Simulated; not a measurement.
# The perfect Ca wire of staggered 4-rings about a central row, part 2 of 3

What gap, if any, does the Ca wire of staggered 4-rings about a central row have, and how does it change with the functional and under strain?

DFT PBE, plane waves, PAW; relaxation of a wire's period (the session's first sound run).

So far. Step 2 (Relaxation of atoms and period): The cell's length comes to 6.831 Å with spin left out.

## Step 3: The perfect wire

This step: DFT PBE, plane waves, PAW; bands of a perfect wire.

At the relaxed period the bands are computed along the axis; those that cross an energy going forward count the channels that a perfect wire would open there.

File input.yaml:

```yaml
crystal:
  lattice:
    - [13.334, 0.0, 0.0]
    - [0.0, 13.334, 0.0]
    - [0.0, 0.0, 6.831488101]
  atoms:
    - { symbol: Ca, position: [0.267045805, 0.4999875, 0.0] }
    - { symbol: Ca, position: [0.4999875, 0.732929195, 0.0] }
    - { symbol: Ca, position: [0.4999875, 0.267045805, 0.0] }
    - { symbol: Ca, position: [0.732929195, 0.4999875, 0.0] }
    - { symbol: Ca, position: [0.4999875, 0.4999875, 0.249253117] }
    - { symbol: Ca, position: [0.336183127, 0.663791873, 0.5] }
    - { symbol: Ca, position: [0.336183127, 0.336183127, 0.5] }
    - { symbol: Ca, position: [0.663791873, 0.663791873, 0.5] }
    - { symbol: Ca, position: [0.663791873, 0.336183127, 0.5] }
    - { symbol: Ca, position: [0.4999875, 0.4999875, 0.750746883] }
kpoints:
  mp_grid: { grid: [1, 1, 12] }
  band_path: { path: ["Γ", Z], npoints: 50 }
scf:
  occupations: { method: fermi_dirac, width: 0.05 }
hamiltonian:
  xc: pbe
output:
  dos: { e_range: [-5, 4] }
  write_potential: true
  write_density: true
  volumetric_format: npy
  elf: true
```

Started as:

```
> dft run input.yaml --threads 4 --pin off --max-ram 16384MiB --backend cpu --events-out ev --progress --plain --runs-dir out
```

Numbers of over 12 decimals in the logs are rounded to 6 here.

Output:

```text
[...]
Crystal: 10 atoms, lattice volume = 1214.608 Å³
Basis set: ecut = 420 eV, 23723 PW (Γ)
Bands: 60, of which v1, the nominal top of the filled ones, is band 50 counted from 1 (49 counted from 0)
Symmetry: 16 space group operations
[...]
k-points: 7 of 12
[...]
SCF iter   1: F=—  HF=-18162.699369 eV  |F-HF|=—  |Δ(HF+E_count)|=         —  Δρ=1.37e-3  dr2=2.05e-1  ethr=1.77e-3  ⟨swp⟩=15.9  Hψ=2367  notcnv=0
[...]
SCF iter   8: F=-18162.695928 eV  HF=-18162.695928 eV  |F-HF|=3.53e-10  |Δ(HF+E_count)|=   1.03e-8  Δρ=7.36e-7  dr2=8.86e-9  ethr=1.00e-10  ⟨swp⟩=10.6  Hψ=1244  notcnv=0
SCF 1 converged in 8 iterations: F = -18162.695928 eV  dr2 = 8.86e-9
[...]
NSCF: frozen V_eff on 51 k-points
WARN: The output density's exchange-correlation potential varies sharply where the density is thin. Do not read a vacuum level from v_tot or v_xc, or from such a field of the output density. On a cell that repeats whose density bears no net charge and no dipole along the vacuum's axis use v_es (v_loc + v_h of the components); under efield.dipole_correction with no amplitude use v_es + v_field, which holds any externa [...]
SCF converged after 8 iterations
Free energy (F): -18162.695928 eV
[...]
Internal energy: -18162.632271 eV  (E = F + TS)
E sigma→0 (E₀):  -18162.664100 eV
Entropy (-TS):   -0.063657 eV (-6.366 meV/atom)
Fermi energy:    0.235326 eV
[...]
--- Band table (eV; the first three rows and the last of 7) ---
  k-point 0: bands = [... 46 lower, -0.4590, -0.2336, 0.0006, 0.0006, 0.6321, 0.6321, 0.6649, 0.6649, ... 6 higher]
  k-point 1: bands = [... 46 lower, -0.6924, -0.0575, -0.0575, -0.0254, 0.5860, 0.5860, 0.6557, 0.7445, ... 6 higher]
  k-point 2: bands = [... 46 lower, -0.6335, -0.2172, -0.2172, 0.2240, 0.5797, 0.5866, 0.5866, 0.6538, ... 6 higher]
  k-point 6: bands = [... 46 lower, -0.3919, -0.3077, 0.0411, 0.0484, 0.0512, 0.0799, 0.8981, 0.8981, ... 6 higher]
```

Wall time 27 s (4 threads of Intel Xeon 6975P-C (Granite Rapids), shared host); peak memory 2.8 GiB.

Numbers from this step:

```
band gap : 0 eV
```

Electronic bands along the path, in eV, zero at the Fermi level:

| point | band 47 | band 48 | band 49 | band 50 | band 51 | band 52 | band 53 | band 54 |
| --- | --- | --- | --- | --- | --- | --- | --- | --- |
| Γ | -0.69 | -0.47 | -0.23 | -0.23 | 0.40 | 0.40 | 0.43 | 0.43 |
| halfway | -0.75 | -0.68 | -0.68 | 0.18 | 0.21 | 0.26 | 0.40 | 0.40 |
| Z | -0.63 | -0.54 | -0.19 | -0.19 | -0.18 | -0.16 | 0.66 | 0.66 |

Electrostatic potential energy in the ca plane at fractional y = 0.500, with atoms of Ca within 0.2 Å of it. With pseudopotentials it is smooth inside the atoms' cores, unlike the true potential.

Values in eV, 13 rows by 16 columns, each cell a mean:
```
  2   2   3   3   3   3   3   3   3   3   3   3   3   3   2   2
  0   0   1   2   3   3   3   3   3   3   3   3   2   2   1   0
-22 -14  -5   0   2   3   3   3   3   3   3   2   1  -2  -9 -19
-53 -39 -12  -2   2   3   3   3   3   3   3   2   0  -6 -25 -50
-10  -6  -2   0   2   2   3   3   3   3   3   2   1  -1  -4  -8
  1  -1  -7 -16 -19 -11  -2   1   1   0  -6 -16 -19 -11  -3   0
  0  -5 -24 -50 -54 -38 -10  -2   0  -5 -23 -51 -54 -38 -11  -2
  1   0  -4  -8 -10  -5  -1   2   2   1  -3  -8 -10  -6  -2   0
-19 -11  -3   0   2   3   3   3   3   3   3   2   1  -1  -7 -16
-54 -39 -12  -2   2   3   3   3   3   3   3   2   0  -6 -25 -51
-13  -8  -3   0   2   3   3   3   3   3   3   3   1  -1  -5 -12
  1   1   2   2   3   3   3   3   3   3   3   3   2   2   1   1
  2   3   3   3   3   3   3   3   3   3   3   3   3   3   3   2
```
Columns run along c (6.8 Å; values clipped at the 3rd and 97th percentile), rows up along a (13.3 Å). Atoms in or near the plane, at fractional coordinates: Ca at (0.00, 0.27), Ca at (0.00, 0.73), Ca at (0.25, 0.50), Ca at (0.75, 0.50).

Valence density in the ca plane at fractional y = 0.500, with atoms of Ca within 0.2 Å of it. It is the smooth field of the valence electrons, not physical close to the nuclei.

Ten steps, logarithmic in the rise over the least value, from '_' (0.0 e/Å³) to '@' (6.2 e/Å³), each cell a mean:
```
______________________________________
______________________________________
______________________________________
..____________________________________
==--::..________________________..::==
@@%%++::..__________________....--**%%
@@%%**::........................==##@@
##**--..........................::++##
::::................................::
........::::..............::::::......
....--++####++--......::==**##**==::..
..::++%%@@@@%%++::....--**@@@@@@##--..
..::==##@@@@##==::....--**%%@@%%**--..
....::--++++--::........--==++==--::..
......................................
==--::............................::--
%%##==::........................--**%%
@@%%**::..........____..........==##@@
%%##==....____________________..::++##
::::..____________________________..::
______________________________________
______________________________________
______________________________________
______________________________________
```
Columns run along c (6.8 Å), rows up along a (13.3 Å). Atoms in or near the plane, at fractional coordinates: Ca at (0.00, 0.27), Ca at (0.00, 0.73), Ca at (0.25, 0.50), Ca at (0.75, 0.50).

ELF in the ca plane at fractional y = 0.500, with atoms of Ca within 0.2 Å of it. It is the smooth field of the valence electrons, not physical close to the nuclei.

Values, 13 rows by 16 columns, each cell a mean:
```
0.20 0.19 0.18 0.15 0.11 0.08 0.06 0.04 0.04 0.05 0.07 0.10 0.13 0.16 0.19 0.20
0.22 0.25 0.31 0.39 0.39 0.32 0.25 0.21 0.20 0.22 0.28 0.36 0.40 0.35 0.27 0.23
0.54 0.40 0.14 0.16 0.47 0.59 0.55 0.50 0.49 0.52 0.58 0.57 0.29 0.10 0.28 0.50
0.82 0.81 0.37 0.12 0.48 0.68 0.68 0.66 0.65 0.67 0.69 0.62 0.25 0.16 0.67 0.84
0.34 0.24 0.16 0.25 0.39 0.50 0.61 0.67 0.69 0.65 0.55 0.44 0.32 0.18 0.18 0.31
0.42 0.21 0.25 0.43 0.47 0.34 0.19 0.38 0.48 0.25 0.25 0.43 0.46 0.34 0.18 0.32
0.18 0.15 0.67 0.84 0.82 0.81 0.33 0.13 0.19 0.13 0.66 0.84 0.82 0.81 0.35 0.12
0.42 0.24 0.18 0.29 0.33 0.25 0.25 0.48 0.56 0.34 0.21 0.30 0.32 0.23 0.18 0.35
0.45 0.32 0.16 0.25 0.47 0.58 0.64 0.68 0.68 0.66 0.61 0.53 0.36 0.16 0.23 0.41
0.82 0.82 0.39 0.11 0.46 0.68 0.67 0.64 0.64 0.66 0.68 0.61 0.23 0.16 0.70 0.84
0.39 0.26 0.11 0.21 0.48 0.55 0.49 0.44 0.43 0.47 0.53 0.54 0.33 0.12 0.17 0.35
0.29 0.31 0.35 0.37 0.34 0.26 0.20 0.16 0.15 0.17 0.23 0.30 0.36 0.37 0.33 0.29
0.14 0.13 0.12 0.10 0.08 0.06 0.04 0.03 0.03 0.04 0.05 0.07 0.09 0.11 0.13 0.14
```
Columns run along c (6.8 Å), rows up along a (13.3 Å). Atoms in or near the plane, at fractional coordinates: Ca at (0.00, 0.27), Ca at (0.00, 0.73), Ca at (0.25, 0.50), Ca at (0.75, 0.50).

Between Γ and Z the bands cross the Fermi level 4 times, so a perfect wire would conduct at least 4 G₀, with spin left out.

## Step 4: Another level of theory, k-mesh 1×1×9

This step: DFT LDA, plane waves, PAW; bands of a perfect wire at the PBE geometry.

The atoms stay at the PBE geometry and the functional changes. At fixed atoms LDA and the gradient-corrected functionals usually give like bands; this run checks that. Against the first PBE run of this kind, the mesh along the wire has 9 points against 12.

input.yaml, as its differences from that of step 3:

```diff
@@ -17,3 +17,3 @@
 kpoints:
-  mp_grid: { grid: [1, 1, 12] }
+  mp_grid: { grid: [1, 1, 9] }
   band_path: { path: ["Γ", Z], npoints: 50 }
@@ -22,8 +22,2 @@
 hamiltonian:
-  xc: pbe
-output:
-  dos: { e_range: [-5, 4] }
-  write_potential: true
-  write_density: true
-  volumetric_format: npy
-  elf: true
+  xc: lda
```

Output:

```text
[...]
Crystal: 10 atoms, lattice volume = 1214.608 Å³
Basis set: ecut = 420 eV, 23723 PW (Γ)
Bands: 60, of which v1, the nominal top of the filled ones, is band 50 counted from 1 (49 counted from 0)
Symmetry: 16 space group operations
[...]
k-points: 5 of 9
[...]
SCF iter   1: F=—  HF=-17719.409907 eV  |F-HF|=—  |Δ(HF+E_count)|=         —  Δρ=2.28e-3  dr2=1.14e-1  ethr=1.77e-3  ⟨swp⟩=15.2  Hψ=1692  notcnv=0
[...]
SCF iter   7: F=-17719.410457 eV  HF=-17719.410457 eV  |F-HF|=1.50e-8  |Δ(HF+E_count)|=   1.17e-7  Δρ=1.54e-6  dr2=4.28e-8  ethr=1.00e-10  ⟨swp⟩=13.2  Hψ=1082  notcnv=0
SCF 1 converged in 7 iterations: F = -17719.410457 eV  dr2 = 4.28e-8
[...]
SCF converged after 7 iterations
Free energy (F): -17719.410457 eV
[...]
Internal energy: -17719.342606 eV  (E = F + TS)
E sigma→0 (E₀):  -17719.376532 eV
Entropy (-TS):   -0.067850 eV (-6.785 meV/atom)
Fermi energy:    0.067274 eV
[...]
--- Band table (eV; the first three rows and the last of 5) ---
  k-point 0: bands = [... 46 lower, -0.6405, -0.3950, -0.1885, -0.1885, 0.4660, 0.4660, 0.4812, 0.5043, ... 6 higher]
  k-point 1: bands = [... 46 lower, -0.8574, -0.2824, -0.2824, -0.1200, 0.4119, 0.4119, 0.4426, 0.5474, ... 6 higher]
  k-point 2: bands = [... 46 lower, -0.7301, -0.5316, -0.5316, 0.1623, 0.3134, 0.3643, 0.4416, 0.4416, ... 6 higher]
  k-point 4: bands = [... 46 lower, -0.6222, -0.5416, -0.2656, -0.0575, -0.0210, 0.0288, 0.6503, 0.6790, ... 6 higher]
```

Elapsed: 26 s, on 4 threads; peak memory 2.6 GiB; 100 s of CPU time.

This step gave:

* energy at zero smearing: -17719.3765 eV

Electronic bands along the path, in eV, zero at the Fermi level:

| point | band 47 | band 48 | band 49 | band 50 | band 51 | band 52 | band 53 | band 54 |
| --- | --- | --- | --- | --- | --- | --- | --- | --- |
| Γ | -0.71 | -0.46 | -0.26 | -0.26 | 0.40 | 0.40 | 0.41 | 0.44 |
| halfway | -0.75 | -0.68 | -0.68 | 0.15 | 0.20 | 0.25 | 0.39 | 0.39 |
| Z | -0.66 | -0.58 | -0.19 | -0.19 | -0.16 | -0.12 | 0.63 | 0.63 |

Bands cross the Fermi level, as under PBE at the relaxed period.

## Step 5: Levels at the same atoms, k-mesh 1×1×9

This step: DFT PBEsol, plane waves, PAW; bands of a perfect wire at the PBE geometry.

The atoms stay at the PBE geometry and the functional changes. At fixed atoms LDA and the gradient-corrected functionals usually give like bands; this run checks that. Against the first PBE run of this kind, the mesh along the wire has 9 points against 12.

input.yaml, as its differences from that of step 4:

```diff
@@ -22,2 +22,2 @@
 hamiltonian:
-  xc: lda
+  xc: pbesol
```

Output:

```text
[...]
Crystal: 10 atoms, lattice volume = 1214.608 Å³
Basis set: ecut = 420 eV, 23723 PW (Γ)
Bands: 60, of which v1, the nominal top of the filled ones, is band 50 counted from 1 (49 counted from 0)
Symmetry: 16 space group operations
[...]
k-points: 5 of 9
[...]
--- Band table (eV; the first three rows and the last of 5) ---
  k-point 0: bands = [... 46 lower, -0.5191, -0.2735, -0.0436, -0.0436, 0.5925, 0.5925, 0.6160, 0.6160, ... 6 higher]
  k-point 1: bands = [... 46 lower, -0.7396, -0.1450, -0.1450, 0.0134, 0.5353, 0.5353, 0.5880, 0.6999, ... 6 higher]
  k-point 2: bands = [... 46 lower, -0.6130, -0.4052, -0.4052, 0.3127, 0.4503, 0.5053, 0.5722, 0.5722, ... 6 higher]
  k-point 4: bands = [... 46 lower, -0.4696, -0.3861, -0.1482, 0.0349, 0.0762, 0.1518, 0.8070, 0.8175, ... 6 higher]
[key lines of the parts left out:]
SCF converged after 8 iterations
Free energy (F): -17930.964433 eV
Fermi energy:    0.187676 eV
```

Run time: 26 s. Hardware: 4 threads; peak memory 2.6 GiB; 1.7 min of CPU time.

Bands cross the Fermi level, as under PBE at the relaxed period.

## Step 6: Another level of theory, cutoff 500 eV, k-mesh 1×1×9

This step: DFT r2SCAN, plane waves, PAW; bands of a perfect wire at the PBE geometry.

The atoms stay at the PBE geometry and the functional changes. r2SCAN also reads the kinetic-energy density; it often gives larger moments and wider gaps than PBE, at a higher cost. Against the first PBE run of this kind, the cutoff is 500 eV against 420 and the mesh along the wire has 9 points against 12.

input.yaml, as its differences from that of step 5:

```diff
@@ -22,2 +22,2 @@
 hamiltonian:
-  xc: pbesol
+  xc: r2scan
```

Output:

```text
[...]
Crystal: 10 atoms, lattice volume = 1214.608 Å³
Basis set: ecut = 500 eV, 30941 PW (Γ), exchange–correlation on 400×400×200 points (64 copies of the dense FFT grid, shifted against one another)
Bands: 60, of which v1, the nominal top of the filled ones, is band 50 counted from 1 (49 counted from 0)
Symmetry: 16 space group operations
[...]
k-points: 5 of 9
[...]
--- Band table (eV; the first three rows and the last of 5) ---
  k-point 0: bands = [... 46 lower, -0.4747, -0.2447, 0.0448, 0.0448, 0.6773, 0.6773, 0.6919, 0.6919, ... 6 higher]
  k-point 1: bands = [... 46 lower, -0.7284, -0.0784, -0.0784, 0.0952, 0.6212, 0.6212, 0.7201, 0.8220, ... 6 higher]
  k-point 2: bands = [... 46 lower, -0.5953, -0.3759, -0.3759, 0.4536, 0.5594, 0.6299, 0.6754, 0.6754, ... 6 higher]
  k-point 4: bands = [... 46 lower, -0.3813, -0.2839, -0.0993, 0.0276, 0.0820, 0.2325, 0.9576, 0.9576, ... 6 higher]
[key lines of the parts left out:]
SCF converged after 9 iterations
Free energy (F): -18210.266457 eV
Fermi energy:    0.257941 eV
```

Wall time 56 s (4 threads); peak memory 4.6 GiB.

Electronic bands along the path, in eV, zero at the Fermi level:

| point | band 47 | band 48 | band 49 | band 50 | band 51 | band 52 | band 53 | band 54 |
| --- | --- | --- | --- | --- | --- | --- | --- | --- |
| Γ | -0.73 | -0.50 | -0.21 | -0.21 | 0.42 | 0.42 | 0.43 | 0.43 |
| halfway | -0.81 | -0.72 | -0.72 | 0.24 | 0.27 | 0.31 | 0.44 | 0.44 |
| Z | -0.58 | -0.48 | -0.29 | -0.25 | -0.20 | -0.19 | 0.74 | 0.74 |

Bands cross the Fermi level, as under PBE at the relaxed period.

(Continued in part 3 of 3.)

[Logs are printed without paths, hosts, clocks, repeated set-up lines and the standing remarks that a program may print on its own settings, such as how far it seeks lower states.]

[Hosts, paths, dates, database ids (printed as entryN), source tags and the programs' standing remarks are cut or masked in the printed files.]
